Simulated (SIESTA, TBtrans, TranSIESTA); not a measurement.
# Green-function transport: Pb chain with one bond drawn out by 0.5 Å, part 2 of 4

Wanted: T(E) and the current-voltage curve of Pb chain with one bond drawn out by 0.5 Å. The current runs along the third cell vector; the first and last atoms are layers of the leads.

SIESTA 5.4.2, TranSIESTA 5.4.2 and TBtrans 5.4.2; PBEsol, numerical atomic orbitals (DZP), PseudoDojo norm-conserving files converted to PSML; Green functions with half-infinite leads (the session's first sound run).

So far. Step 2 (Bulk run of the lead): SIESTA lists orbital radii in bohr. The longest on the lead's atoms, 7.57 bohr, is 4.00 Å, so two such orbitals overlap up to 8.01 Å; the nearest atoms of layers two apart are 11.60 Å apart. The projectors of the pseudopotentials let the Hamiltonian reach a little farther than the overlap. Step 3 (The junction at zero bias, case first run): The open region is not held to a fixed charge; it ends 0.0023 electron under neutrality, which is small.

## 4. Transmission at zero bias, case first run

This step: PBEsol, numerical atomic orbitals (DZP), PseudoDojo norm-conserving files converted to PSML; open system by non-equilibrium Green functions (TBtrans 5.4.2).

With the Hamiltonian fixed, the transmission follows on an energy grid along the real axis; no further self-consistency is needed.

Input file TBT.fdf:

```
TS.Voltage 0 eV
%block TBT.k
  1 0 0 0.0
  0 1 0 0.0
  0 0 1 0.0
%endblock TBT.k
%block TBT.Contour.line
  from -2.0125 eV to 2.0125 eV
  delta 0.025 eV
  method mid-rule
%endblock TBT.Contour.line
TBT.T.Bulk true
TBT.DOS.Gf true
TBT.T.Eig 3
TBT.Elecs.Eta 0.0001 eV
TBT.DOS.A true
TBT.Current.Orb true
%include DEV.fdf
```

Started as:

```
$ OMP_NUM_THREADS=1 mpirun -n 2 tbtrans TBT.fdf > main.tbt0.out
```

Output:

```text
[set-up: chosen lines alone; mixer, timer, moment and ruler lines and repeats of a warning are left out throughout]
                           *  WELCOME TO TBtrans  *
reinit: Reading from file TBT.fdf
reinit: System Label: DEV
tbt: Number of transport k-points = 1
tbt: Electronic temperature (reference)             =  300.0000 K
tbt: No applied bias
tbt:           >> Electrodes <<
tbt: >> Left
tbt:   Chemical shift                               =    0.000000 eV
tbt:   Electronic temperature                       =  300.000000 K
tbt:   Electrode self-energy imaginary Eta          =  0.1000E-03 eV
tbt: >> Right
tbt:   Chemical shift                               =    0.000000 eV
tbt:   Electronic temperature                       =  300.000000 K
tbt:   Electrode self-energy imaginary Eta          =  0.1000E-03 eV
ts:              >> TBtrans contour <<
 Left principal cell is perfect!
 Right principal cell is perfect!
Region (4): [A]-device
  [ 4 -- 7 ]
  [ 1 -- 3 ]
  [ 4 -- 5 ]
  [ 8 -- 10 ]
  [ 6 -- 7 ]
Region (3): [TRI] device region
tbt: [memory] sum of electrode and sparse: 717.188 kB
tbt: Estimated file size of DEV.TBT.nc: 2.699 MB
[...]
Currents (ensure entire Fermi function window):
Left -> Right, V [V] / I [A]:  0.00000     V /  0.00000     A
Left -> Right, V [V] / P [W]:  0.00000     V /  0.00000     W
```

The job ended after 2.3 s (2 MPI ranks of Arm Neoverse V1, shared host; peak memory 0.18 GiB).

Numbers from this step:

| Quantity | Value |
| --- | --- |
| transmission at the Fermi level | 2.608 |
| open channels of the lead | 2.999 |
| conductance | 2.606 G₀ |
| thermopower | 0.3294 μV/K |

One spin. Table of transmission by energy, zero at the Fermi level:

energy (eV), transmission and a bar from the least value:
```
   -2.000       0.82 
   -1.900       0.84 
   -1.800       0.86 #
   -1.700       0.87 #
   -1.600       0.88 #
   -1.500       0.89 #
   -1.400       0.89 #
   -1.300       0.90 #
   -1.200       0.90 #
   -1.100       0.91 ##
   -1.000       0.91 ##
   -0.900       0.92 ##
   -0.800       0.92 ##
   -0.700       0.92 ##
   -0.600       1.46 ###########
   -0.500       2.01 ####################
   -0.400       2.34 #########################
   -0.300       2.51 ############################
   -0.200       2.58 ##############################
   -0.100       2.61 ##############################
   -0.075       2.61 ##############################
    0.000       2.61 ##############################
    0.100       2.59 ##############################
    0.200       2.56 #############################
    0.300       2.52 ############################
    0.400       2.48 ############################
    0.500       2.44 ###########################
    0.600       2.41 ###########################
    0.700       2.37 ##########################
    0.800       2.34 #########################
    0.900       2.32 #########################
    1.000       2.29 #########################
    1.100       2.28 ########################
    1.200       2.26 ########################
    1.300       2.25 ########################
    1.400       2.24 ########################
    1.500       2.24 ########################
    1.600       2.23 ########################
    1.700       2.23 ########################
    1.800       2.23 ########################
    1.900       2.22 #######################
    2.000       2.21 #######################
```

Mulliken DOS an atom, one spin over height of the atomic layer and energy from the Fermi level.

Ten even steps from '_' (0.08 states/eV) to '@' (1.32 states/eV), each cell a mean:
```
==----==
--------
--------
::----::
::----::
..====..
..====..
..====..
..++++..
::++++::
--****--
==####==
**%%%%**
@@@@@@@@
**++++**
________
________
________
________
________
________
________
```
Columns: height of the atomic layer (Å) from 10.2 to 19.4 (not evenly spaced); rows upwards: energy from the Fermi level (eV) from -2 to 2.

One spin. Table of open channels of the lead by energy, zero at the Fermi level:

| energy (eV) | open channels of the lead |
| --- | --- |
| -2.000 | 1.000 |
| -1.900 | 1.000 |
| -1.800 | 1.000 |
| -1.700 | 1.000 |
| -1.600 | 1.000 |
| -1.500 | 1.000 |
| -1.400 | 1.000 |
| -1.300 | 1.000 |
| -1.200 | 1.000 |
| -1.100 | 1.000 |
| -1.000 | 1.000 |
| -0.900 | 1.000 |
| -0.800 | 1.000 |
| -0.700 | 1.000 |
| -0.600 | 3.00 |
| -0.500 | 3.00 |
| -0.400 | 3.00 |
| -0.300 | 3.00 |
| -0.200 | 3.00 |
| -0.100 | 3.00 |
| 0.000 | 3.00 |
| 0.100 | 3.00 |
| 0.200 | 3.00 |
| 0.300 | 3.00 |
| 0.400 | 3.00 |
| 0.500 | 3.00 |
| 0.600 | 3.00 |
| 0.700 | 3.00 |
| 0.800 | 3.00 |
| 0.900 | 3.00 |
| 1.000 | 3.00 |
| 1.100 | 3.00 |
| 1.200 | 3.00 |
| 1.300 | 3.00 |
| 1.400 | 3.00 |
| 1.500 | 3.00 |
| 1.600 | 3.00 |
| 1.700 | 3.00 |
| 1.800 | 3.00 |
| 1.900 | 3.00 |
| 2.000 | 3.00 |

One spin; device region. Density of states, device against energy, zero at the Fermi level; read off at these points:

| energy (eV) | density of states, device (states/eV) |
| --- | --- |
| -2.00 | 0.514 |
| -1.80 | 0.471 |
| -1.60 | 0.440 |
| -1.40 | 0.417 |
| -1.20 | 0.398 |
| -1.00 | 0.383 |
| -0.80 | 0.371 |
| -0.60 | 5.05 |
| -0.52 | 5.48 |
| -0.40 | 4.86 |
| -0.20 | 3.67 |
| 0.00 | 2.93 |
| 0.20 | 2.45 |
| 0.40 | 2.11 |
| 0.60 | 1.89 |
| 0.80 | 1.78 |
| 1.00 | 1.74 |
| 1.20 | 1.78 |
| 1.40 | 1.85 |
| 1.60 | 1.96 |
| 1.80 | 2.08 |
| 2.00 | 2.22 |

Table of eigenchannel transmission by energy, zero at the Fermi level:

| energy (eV) | channel 1 | channel 2 | channel 3 |
| --- | --- | --- | --- |
| -2.000 | 0.818 | 1.7e-10 | 6.0e-12 |
| -1.800 | 0.855 | 1.7e-10 | 5.8e-12 |
| -1.600 | 0.878 | 1.6e-10 | 5.5e-12 |
| -1.400 | 0.893 | 1.6e-10 | 4.9e-12 |
| -1.200 | 0.904 | 1.6e-10 | 4.2e-12 |
| -1.000 | 0.912 | 1.5e-10 | 7.3e-12 |
| -0.800 | 0.918 | 5.4e-10 | 5.4e-10 |
| -0.600 | 0.923 | 0.267 | 0.267 |
| -0.400 | 0.927 | 0.706 | 0.706 |
| -0.200 | 0.930 | 0.827 | 0.827 |
| 0.000 | 0.932 | 0.838 | 0.838 |
| 0.200 | 0.934 | 0.811 | 0.811 |
| 0.400 | 0.935 | 0.773 | 0.773 |
| 0.600 | 0.936 | 0.735 | 0.735 |
| 0.800 | 0.936 | 0.702 | 0.702 |
| 1.000 | 0.936 | 0.679 | 0.679 |
| 1.200 | 0.936 | 0.663 | 0.663 |
| 1.400 | 0.935 | 0.654 | 0.654 |
| 1.600 | 0.934 | 0.649 | 0.649 |
| 1.800 | 0.933 | 0.646 | 0.646 |
| 2.000 | 0.932 | 0.641 | 0.641 |

The conductance is 2.61 G0. The largest eigenchannels at the Fermi level pass 0.93, 0.84 and 0.84. By hand: With G0 = 2e²/h = 77.48 µS, G = 2.61 × 77.48 µS = 202 µS, a resistance of 4.95 kΩ. Mott's formula S = −(π²k²T/3e) d ln T/dE has the factor 7.33 µV/K × eV at 300 K; T(−0.05 eV) = 2.612 and T(+0.05 eV) = 2.599 give a slope of -0.0489 per eV and S ≈ 0.359 µV/K, against 0.329 from the full integral. The shot noise follows from the channels: F = ΣT(1 − T)/ΣT = 0.335 / 2.61 = 0.13.

## 5. The open system under bias, bias 0.25 V

This step: PBEsol, numerical atomic orbitals (DZP), PseudoDojo norm-conserving files converted to PSML; open system by non-equilibrium Green functions (TranSIESTA 5.4.2).

The lower lead's level is set to +0.125 eV and the upper one's to -0.125 eV. The run starts from the density of the voltage before, since a large jump in bias often fails to converge.

Input file DEV.fdf:

```
SystemLabel DEV
NumberOfAtoms 10
NumberOfSpecies 1
%block ChemicalSpeciesLabel
  1 82 Pb
%endblock ChemicalSpeciesLabel
LatticeConstant 1.0 Ang
%block LatticeVectors
  9.000000 0.000000 0.000000
  0.000000 9.000000 0.000000
  0.000000 0.000000 29.500000
%endblock LatticeVectors
AtomicCoordinatesFormat Ang
%block AtomicCoordinatesAndAtomicSpecies
  4.500000 4.500000 1.450000 1
  4.500000 4.500000 4.350000 1
  4.500000 4.500000 7.250000 1
  4.500000 4.500000 10.150000 1
  4.500000 4.500000 13.050000 1
  4.500000 4.500000 16.450000 1
  4.500000 4.500000 19.350000 1
  4.500000 4.500000 22.250000 1
  4.500000 4.500000 25.150000 1
  4.500000 4.500000 28.050000 1
%endblock AtomicCoordinatesAndAtomicSpecies
XC.Functional GGA
XC.Authors PBEsol
PAO.BasisSize DZP
PAO.EnergyShift 0.01 Ry
PAO.SplitNorm 0.15
Mesh.Cutoff 250 Ry
ElectronicTemperature 300 K
Spin non-polarized
MaxSCFIterations 120
SCF.MustConverge true
SCF.DM.Tolerance 0.002
SCF.H.Tolerance 0.03 eV
TS.SCF.DM.Tolerance 0.0001
TS.SCF.H.Tolerance 3.675e-04 Ry
SCF.Mixer.Method Pulay
SCF.Mixer.Weight 0.1
SCF.Mixer.History 4
WriteMullikenPop 1
%block kgrid.MonkhorstPack
  1 0 0 0.0
  0 1 0 0.0
  0 0 6 0.0
%endblock kgrid.MonkhorstPack
%block TS.Elecs
  Left
  Right
%endblock TS.Elecs
%block TS.Elec.Left
  HS ELEC.TSHS
  DM-init bulk
  chemical-potential Left
  semi-inf-direction -A3
  electrode-position 1
  bulk true
  Eta 0.0001 eV
  Out-of-core true
  tbt.Out-of-core false
%endblock TS.Elec.Left
%block TS.Elec.Right
  HS ELEC.TSHS
  DM-init bulk
  chemical-potential Right
  semi-inf-direction +A3
  electrode-position end -1
  bulk true
  Eta 0.0001 eV
  Out-of-core true
  tbt.Out-of-core false
%endblock TS.Elec.Right
%block TS.ChemPots
  Left
  Right
%endblock TS.ChemPots
%block TS.ChemPot.Left
  mu V/2
  contour.eq
    begin
      C-Left
      T-Left
    end
%endblock TS.ChemPot.Left
%block TS.Contour.C-Left
  part circle
  from -40.0 eV + V/2 to -10 kT + V/2
  points 25
  method g-legendre
%endblock TS.Contour.C-Left
%block TS.Contour.T-Left
  part tail
  from prev to inf
  points 10
  method g-fermi
%endblock TS.Contour.T-Left
%block TS.ChemPot.Right
  mu -V/2
  contour.eq
    begin
      C-Right
      T-Right
    end
%endblock TS.ChemPot.Right
%block TS.Contour.C-Right
  part circle
  from -40.0 eV - V/2 to -10 kT - V/2
  points 25
  method g-legendre
%endblock TS.Contour.C-Right
%block TS.Contour.T-Right
  part tail
  from prev to inf
  points 10
  method g-fermi
%endblock TS.Contour.T-Right
TS.Elecs.Neglect.Principal true
TS.Contours.Eq.Pole 2.5 eV
%block TS.Contours.nEq
  neq
%endblock TS.Contours.nEq
%block TS.Contour.nEq.neq
  part line
  from -|V|/2 - 5 kT to |V|/2 + 5 kT
  delta 0.02 eV
  method mid-rule
%endblock TS.Contour.nEq.neq
SaveElectrostaticPotential true
DM.UseSaveDM true
SolutionMethod transiesta
TS.Voltage 0.25 eV
TS.SCF.dQ.Converge false
TS.Contours.nEq.Eta 0.005 eV
```

Started as:

```
$ OMP_NUM_THREADS=1 mpirun -n 2 siesta DEV.fdf > main.scf0.25.out
```

Output:

```text
[set-up: chosen lines alone; mixer, timer, moment and ruler lines and repeats of a warning are left out throughout]
                           *  WELCOME TO SIESTA  *
reinit: Reading from file DEV.fdf
reinit: System Label: DEV
Semicore shell(s) with 10 electrons included in the valence for Pb
# WARNING: This information might be incomplete!
siesta: System type = chain
initatomlists: Number of atoms, orbitals, and projectors:     10   180   180
redata: Spin configuration                          = none
redata: Mesh Cutoff                                 =   250.0000 Ry
redata: Max. number of SCF Iter                     =      120
Total number of electrons:   140.000000
siesta: k-grid: Number of k-points = 4
ts: Voltage                                         =    0.2500 Volts
ts: Electronic temperature                          =  300.000000 K
ts: Solution method                                 =    BTD
ts:           >> Electrodes <<
ts: >> Left
ts:   Semi-infinite direction for electrode         = negative wrt. E3
ts:   Chemical shift                                =    0.125000 eV
ts:   Electronic temperature                        =  300.000000 K
ts:   Bulk H, S in electrode region                 =    T
ts: >> Right
ts:   Semi-infinite direction for electrode         = positive wrt. E3
ts:   Chemical shift                                =   -0.125000 eV
ts:   Electronic temperature                        =  300.000000 K
ts:   Bulk H, S in electrode region                 =    T
ts:            >> Residual contour <<
ts:    Number of poles                              =   16
ts:    Number of poles                              =   16
ts:          >> Equilibrium contour <<
ts:         >> non-Equilibrium contour <<
 Left principal cell is perfect!
 Right principal cell is perfect!
Attempting to read DM, EDM from TSDE file... Succeeded...
                     *  WELCOME TO TRANSIESTA  *
InitMesh: MESH = 90 x 90 x 288 = 2332800
InitMesh: Mesh cutoff (required, used) =   250.000   263.416 Ry
[...]
transiesta: Charge distribution, target =    140.00000
Total charge                  [Q]  :    139.99818
Device                        [D]  :     55.07700
Left                          [E1] :    41.09876
Left                 / device [C1] :     0.91121
Right                         [E2] :    41.09876
Right                / device [C2] :     0.91121
Other                         [O]  :      0.90124
Excess charge                [dQ]  : -1.82312E-03
ts-q:         D        E1        C1        E2        C2         dQ
ts-q:    55.029    41.099     0.914    41.099     0.888 -0.695E-01
[...]
iscf     Eharris(eV)        E_KS(eV)     FreeEng(eV)     dDmax    Ef(eV) dHmax(eV)
ts-scf:    1   -22382.953322   -22383.484307   -22383.484307  0.057918 -3.914041  0.951179
ts-q:    55.247    41.099     0.885    41.099     0.954  0.185E+00
ts-scf:    2   -22385.441929   -22384.687194   -22384.687194  0.076276 -3.914041  2.147405
ts-q:    55.021    41.099     0.896    41.099     0.917 -0.672E-01
ts-scf:    3   -22382.272980   -22383.598067   -22383.598067  0.041993 -3.914041  0.531978
ts-q:    55.087    41.099     0.900    41.099     0.917  0.335E-02
ts-scf:    4   -22384.272296   -22383.936835   -22383.936835  0.008874 -3.914041  0.105930
ts-q:    55.081    41.099     0.895    41.099     0.919 -0.616E-02
ts-scf:    5   -22383.791091   -22383.864749   -22383.864749  0.008728 -3.914041  0.050852
ts-q:    55.080    41.099     0.895    41.099     0.921 -0.539E-02
ts-scf:    6   -22383.903088   -22383.883851   -22383.883851  0.003362 -3.914041  0.019970
ts-q:    55.084    41.099     0.894    41.099     0.922 -0.175E-02
ts-scf:    7   -22383.909602   -22383.896500   -22383.896500  0.001211 -3.914041  0.027194
ts-q:    55.082    41.099     0.894    41.099     0.922 -0.327E-02
ts-scf:    8   -22383.883983   -22383.890397   -22383.890397  0.000423 -3.914041  0.010625
ts-q:    55.082    41.099     0.894    41.099     0.922 -0.387E-02
ts-scf:    9   -22383.883219   -22383.886821   -22383.886821  0.000250 -3.914041  0.007341
ts-q:    55.082    41.099     0.894    41.099     0.922 -0.377E-02
ts-scf:   10   -22383.888551   -22383.887685   -22383.887685  0.000211 -3.914041  0.005787
ts-q:    55.082    41.099     0.894    41.099     0.922 -0.364E-02
ts-scf:   11   -22383.887680   -22383.887677   -22383.887677  0.000274 -3.914041  0.006245
ts-q:    55.081    41.099     0.894    41.099     0.922 -0.410E-02
ts-scf:   12   -22383.882741   -22383.885237   -22383.885237  0.000176 -3.914041  0.003860
ts-q:    55.082    41.099     0.894    41.099     0.922 -0.381E-02
ts-scf:   13   -22383.887851   -22383.886531   -22383.886531  0.000208 -3.914041  0.002094
ts-q:    55.082    41.099     0.894    41.099     0.922 -0.383E-02
ts-scf:   14   -22383.885628   -22383.886077   -22383.886077  0.000059 -3.914041  0.002017
SCF Convergence by DM+H criterion
max |DM_out - DM_in|         :     0.0000591170
max |H_out - H_in|      (eV) :     0.0020170325
     Q(TS) - Q(dev)          :    -0.0038273312
SCF cycle converged after 14 iterations
[...]
siesta: E_KS(eV) =           -19094.1284
[...]
Max    0.531549    constrained
[...]
Max    0.531549    constrained
[...]
transiesta: Charge distribution, target =    140.00000
Total charge                  [Q]  :    139.99617
Device                        [D]  :     55.08168
Left                          [E1] :    41.09876
Left                 / device [C1] :     0.89371
Right                         [E2] :    41.09876
Right                / device [C2] :     0.92202
Other                         [O]  :      0.90124
Excess charge                [dQ]  : -3.82733E-03
[...]
siesta: Final energy (eV):
siesta:  Band Struct. =   -2395.796369
siesta:       Kinetic =    9377.364460
siesta:       Hartree =   11708.025616
siesta:         Edftu =       0.000000
siesta:       Eso     =       0.000000
siesta:    Ext. field =       0.000000
siesta:         Exch. =   -5010.608606
siesta:         Corr. =    -366.267860
siesta:     Bulk bias =       0.000000
siesta:   Exch.-corr. =   -5376.876466
siesta:  Ion-electron =  -32123.042242
siesta:       Ion-ion =   -2679.599795
siesta:       Ekinion =       0.000000
siesta: D3 dispersion =       0.000000
siesta:         Total =  -19094.128428
ts:         E-dN  =      -0.043508
ts:     Band Stru =    -966.497227
ts:       Kinetic =    3753.668056
ts:      Ion-elec =  -29789.103488
ts:         Total =  -22383.886077
siesta:         Fermi =      -3.914041
siesta: Atomic forces (eV/Ang):
siesta:      1   -0.000000    0.000000   -0.102315
siesta:      2   -0.000000    0.000000    0.011516
siesta:      3   -0.000000    0.000000    0.125827
siesta:      4    0.000000   -0.000000    0.161818
siesta:      5    0.000000    0.000000    0.421347
siesta:      6   -0.000000   -0.000000   -0.531549
siesta:      7   -0.000000   -0.000000   -0.250235
siesta:      8    0.000000    0.000000    0.264986
siesta:      9    0.000000   -0.000000   -0.026866
siesta:     10    0.000000    0.000000   -0.113229
siesta: ----------------------------------------
siesta:    Tot    0.000000    0.000000   -0.038700
[...]
WARNING: BASIS_ENTHALPY and BASIS_HARRIS_ENTHALPY files are deprecated. They will be removed in future releases.
[...]
Mulliken Atomic Populations:
Atom #   charge [q] valence [e]  Species
     1    -0.000000   14.000000  Pb
     2    -0.000055   14.000055  Pb
     3     0.003817   13.996183  Pb
     4    -0.030101   14.030101  Pb
     5     0.024913   13.975087  Pb
     6     0.041863   13.958137  Pb
     7    -0.026219   14.026219  Pb
     8    -0.010395   14.010395  Pb
     9     0.000005   13.999995  Pb
    10     0.000000   14.000000  Pb
--------------------
 Total     0.003827
[...]
dhscf: Vacuum level (max, mean) =    0.123924   -0.029211 eV
[...]
Job completed
Job completed
```

It took 26 s on 2 MPI ranks; peak memory 0.69 GiB.

Numbers from this step:

- excess charge of the open region: -0.00383 e

Electrostatic, mean over the points within 1.5 Å of the atoms' projections. The potential energy less that at 0 V, bias 0.25 V by z:

| z (Å) | potential energy less that at 0 V, bias 0.25 V (eV) |
| --- | --- |
| 0 | 0.125 |
| 1 | 0.119 |
| 2 | 0.113 |
| 3 | 0.107 |
| 4 | 0.101 |
| 5 | 0.0974 |
| 6 | 0.0978 |
| 7 | 0.110 |
| 8 | 0.113 |
| 9 | 0.0586 |
| 10 | 0.0212 |
| 11 | 0.0258 |
| 12 | 0.0557 |
| 13 | 0.0580 |
| 14 | 0.0308 |
| 15 | -0.0198 |
| 16 | -0.0566 |
| 17 | -0.0613 |
| 18 | -0.0475 |
| 19 | -0.0265 |
| 20 | -0.0474 |
| 21 | -0.0974 |
| 22 | -0.120 |
| 23 | -0.105 |
| 24 | -0.100 |
| 25 | -0.102 |
| 26 | -0.106 |
| 27 | -0.111 |
| 28 | -0.117 |
| 29 | -0.123 |

The open region is not held to a fixed charge; it ends 0.0038 electron under neutrality, which is small. Over a third of the bias falls in the electrode layers or within 2 Å of them; a longer scattering region was not tried.

(Continued in part 3 of 4.)

[Logs are printed without paths, hosts, clocks, repeated set-up lines and the standing remarks that a program may print on its own settings, such as how far it seeks lower states.]

[Hosts, paths, dates, database ids (printed as entryN), source tags and the programs' standing remarks are cut or masked in the printed files.]

[The hand estimate by Mott's formula is printed only where it lies within 25 % of the full integral.]
